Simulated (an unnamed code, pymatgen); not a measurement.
# SrTiCu: how the pattern answers strain component yz (engineering shear)

Space group P-6m2 (no. 187), a = 4.1673 Å, c = 4.8566 Å.

| site | atom | x | y | z |
| --- | --- | --- | --- | --- |
| 1e | Sr | 2/3 | 1/3 | 0 |
| 1b | Cu | 0 | 0 | 1/2 |
| 1d | Ti | 1/3 | 2/3 | 1/2 |

A made-up structure: cell and coordinates come from a PBEsol relaxation of a made-up starting structure.

Simulated with pymatgen: kinematic powder X-ray diffraction, neutral independent atoms without anomalous dispersion, Lorentz-polarisation factor of an unpolarised beam without monochromator; no thermal factor.

Radiation: Cu Kα1 X-rays, λ = 1.54056 Å; lines of intensity 1 or more. The frame has x along a, y in the ab plane and z along c*. The series: strain component yz (engineering shear), fractional coordinates held.

Lines within 0.002° are merged and each list is scaled to its strongest, cut at its first lines and, in the strained lists, at 1. Unstrained pattern:

| 2θ (°) | d (Å) | I | hkl |
| --- | --- | --- | --- |
| 18.252 | 4.8566 | 2.6 | 001 |
| 24.647 | 3.6090 | 4.8 | 100 |
| 30.842 | 2.8967 | 100.0 | 101 |
| 36.988 | 2.4283 | 19.4 | 002 |
| 43.392 | 2.0836 | 36.5 | 110 |
| 44.956 | 2.0147 | 2.1 | 102 |
| 54.179 | 1.6915 | 19.3 | 201 |
| 58.303 | 1.5813 | 29.0 | 112 |
| 62.864 | 1.4771 | 12.1 | 103 |
| 71.825 | 1.3132 | 16.1 | 211 |
| 78.753 | 1.2142 | 1.9 | 004 |
| 79.469 | 1.2050 | 6.1 | 203 |
| 79.629 | 1.2030 | 5.6 | 300 |

Strain -0.003: cell a = 4.1673 Å, b = 4.1673 Å, c = 4.8566 Å, α = 90.15°, β = 90.00°, γ = 120.00°; space group Cm.

```csv
2θ (°),I,hkl
18.252,7.2,001
24.647,13.0,"1 -1 0, 100, 010"
30.797,45.9,0 1 -1
30.820,91.6,"1 -1 1, 1 0 -1"
30.865,91.2,"1 -1 -1, 101"
30.888,45.5,011
36.988,53.3,002
43.392,100.0,"2 -1 0, 1 -2 0, 110"
44.923,1.9,"1 -1 2, 1 0 -2"
44.989,1.9,"1 -1 -2, 102"
50.538,2.1,"2 -2 0, 200, 020"
54.122,8.9,0 2 -1
54.150,17.7,"2 -2 1, 2 0 -1"
54.208,17.6,"2 -2 -1, 201"
54.237,8.8,021
58.221,26.6,"1 -2 2, 1 1 -2"
58.303,26.5,2 -1 2
58.385,26.4,"1 -2 -2, 112"
62.786,5.6,0 1 -3
62.825,11.1,"1 -1 3, 1 0 -3"
62.904,11.1,"1 -1 -3, 103"
62.943,5.5,013
71.764,7.4,"1 -3 1, 1 2 -1"
71.776,7.4,"2 -3 1, 2 1 -1"
71.812,7.4,"3 -2 1, 3 -1 -1"
71.837,7.4,"3 -2 -1, 3 -1 1"
```

Strain -0.015: cell a = 4.1673 Å, b = 4.1674 Å, c = 4.8568 Å, α = 90.74°, β = 90.00°, γ = 120.00°; space group Cm.

| 2θ (°) | I | hkl |
| --- | --- | --- |
| 18.253 | 7.8 | 001 |
| 24.648 | 14.1 | 1 -1 0, 100, 010 |
| 30.617 | 50.5 | 0 1 -1 |
| 30.730 | 100.0 | 1 -1 1, 1 0 -1 |
| 30.957 | 98.1 | 101 |
| 31.071 | 48.5 | 011 |
| 36.991 | 57.7 | 002 |
| 43.392 | 36.1 | 2 -1 0 |
| 43.395 | 72.2 | 1 -2 0, 110 |
| 44.630 | 1.1 | 0 1 -2 |
| 44.794 | 2.1 | 1 -1 2, 1 0 -2 |
| 45.124 | 2.1 | 102 |
| 45.288 | 1.0 | 012 |
| 53.897 | 9.7 | 0 2 -1 |
| 54.037 | 19.3 | 2 -2 1, 2 0 -1 |
| 54.324 | 19.0 | 2 -2 -1, 201 |
| 54.471 | 9.4 | 021 |
| 57.896 | 29.4 | 1 -2 2, 1 1 -2 |
| 58.305 | 28.7 | 2 -1 2 |
| 58.717 | 28.1 | 112 |
| 62.477 | 6.1 | 0 1 -3 |
| 62.673 | 12.1 | 1 0 -3 |
| 63.066 | 11.9 | 103 |
| 63.262 | 5.9 | 013 |
| 71.524 | 8.1 | 1 -3 1, 1 2 -1 |
| 71.584 | 8.1 | 2 -3 1, 2 1 -1 |

At strain -0.015, 101 at 30.842° splits into 30.617° (0 1 -1), 30.730° (1 -1 1+1 0 -1), 30.957° (101) and 31.071° (011); 110 at 43.392° hardly moves; 112 at 58.303° splits into 57.896° (1 -2 2+1 1 -2), 58.305° (2 -1 2) and 58.717° (112); 002 at 36.988° hardly moves. The symmetry falls from P-6m2 to Cm. A line shifts by Δ(2θ) = −2 tan θ Δd/d, more at high angle for equal Δd/d.

Q: Which strain, of the same component and sign, gives the pattern below?

```tsv
2θ (°)	I
18.252	7.2
24.648	13.0
30.722	46.2
30.782	91.9
30.903	90.9
30.964	45.2
36.989	53.3
43.392	100.0
44.869	1.9
45.045	1.9
50.539	2.1
54.027	8.9
54.103	17.7
54.256	17.6
54.333	8.7
58.085	26.8
58.303	26.5
58.523	26.2
```

The line 112 stands at 58.385° for -0.003 and 58.717° for -0.015. Here it is at 58.523°, which interpolates to -0.0080. Strain -0.008; cell a = 4.1673 Å, b = 4.1673 Å, c = 4.8567 Å, α = 90.40°, β = 90.00°, γ = 120.00°.

Wall times in the study that this comes from, which may hold more runs than are used here (SrTiCu), all on 4 threads of Arm Neoverse N1, shared host:

| program | run | level | atoms | k-mesh | cutoff | runs | wall time |
| --- | --- | --- | --- | --- | --- | --- | --- |
| pymatgen | X-ray powder pattern | – | – | – | – | 4 | 2.2 to 2.3 s each |
| unnamed code | cell relaxation | PBEsol, spin-polarised | 3 | 7×7×6 | 420 eV | 1 | 52 s |

[Logs are printed without paths, hosts, clocks, repeated set-up lines and the standing remarks that a program may print on its own settings, such as how far it seeks lower states.]

[A formula made up here can match a known compound.]
